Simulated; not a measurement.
## 2H-VOS monolayer: dipole of the cell against applied field, fitted and tested on a withheld row

System: 2H-VOS monolayer, 1 S, 1 V and 1 O in the cell. Cell as run: a = 2.931, b = 2.931, c = 20.602 Å, angles 90.0, 90.0, 120.0°, 3 atoms. From the study “2H-VOS monolayer in a perpendicular field”.

Method: plane-wave DFT, PBE-D3(BJ), built-in PAW; response to a field along the normal, atoms held. The program's warnings: xc potential rough in thin density. There is no gap over 0.03 eV, with or without the field. For an open d or f shell that can be the fault of a semilocal functional without a Hubbard term.

Computed values, one withheld:

```csv
applied field (V/Å),dipole of the cell (e·Å)
-0.25,-0.07884
-0.03,-0.04091
0,-0.03573
0.03,-0.03055
0.15,?
0.25,0.00748
```

What dipole of the cell should the row at applied field = 0.15 V/Å hold? Fit a suitable law to the other rows.

**Law.** In a weak field the induced dipole is proportional to the field, so the points should lie on a straight line whose intercept is the permanent dipole. In symbols, p = c0 + c1 F, with dipole of the cell in e·Å.

**Fit.** Least squares on 5 rows: the means are 0 for F and -0.03571 for the value; the sums about the means are Sxx = 0.1268 and Sxy = 0.0218908. So c1 = Sxy/Sxx = 0.17264 and c0 = -0.03571 − c1 × 0 = -0.03571.

```csv
applied field (V/Å),computed,fit,computed − fit
-0.25,-0.07884,-0.078870,0.000030
-0.03,-0.04091,-0.040889,-0.000021
0,-0.03573,-0.035710,-0.000020
0.03,-0.03055,-0.030531,-0.000019
0.25,0.00748,0.007450,0.000030
```

The slope, 0.173 e Å²/V, is the response of the cell; times 14.40 eV Å it is a polarisability volume α of 2.49 Å³. Over the cell's area of 7.438 Å², 4πα/A = 4.2 Å, which in a slab model is d (1 − 1/ε).

**Prediction.** At applied field = 0.15 V/Å the law predicts -0.009814 e·Å. The computed value is -0.00982 e·Å, within one unit of its last digit of the prediction. The row lies between fitted rows, so this is an interpolation. The miss is of the size of the rounding of the printed values.

Wall times in the study that this comes from, which may hold more runs than are used here (PBE-D3(BJ), spin-polarised, VSO, 3 atoms, k-mesh 18×18×1, cutoff 420 eV), all on 2 threads of Intel Xeon Platinum 8259CL at 2.50GHz (Skylake/Cascade Lake), shared host:

| run | runs | wall time |
| --- | --- | --- |
| SCF, bands and DOS | 2 | 48 to 51 s each |
| SCF and bands | 4 | 24 to 30 s each |

[Logs are printed without paths, hosts, clocks, repeated set-up lines and the standing remarks that a program may print on its own settings, such as how far it seeks lower states.]

[Hosts, paths, dates, database ids (printed as entryN), source tags and the programs' standing remarks are cut or masked in the printed files.]

[Maps of the electrostatic potential energy from the program leave out the sawtooth potential of an applied field or a dipole correction, so their vacuum need not be flat; planar profiles and work functions include it.]
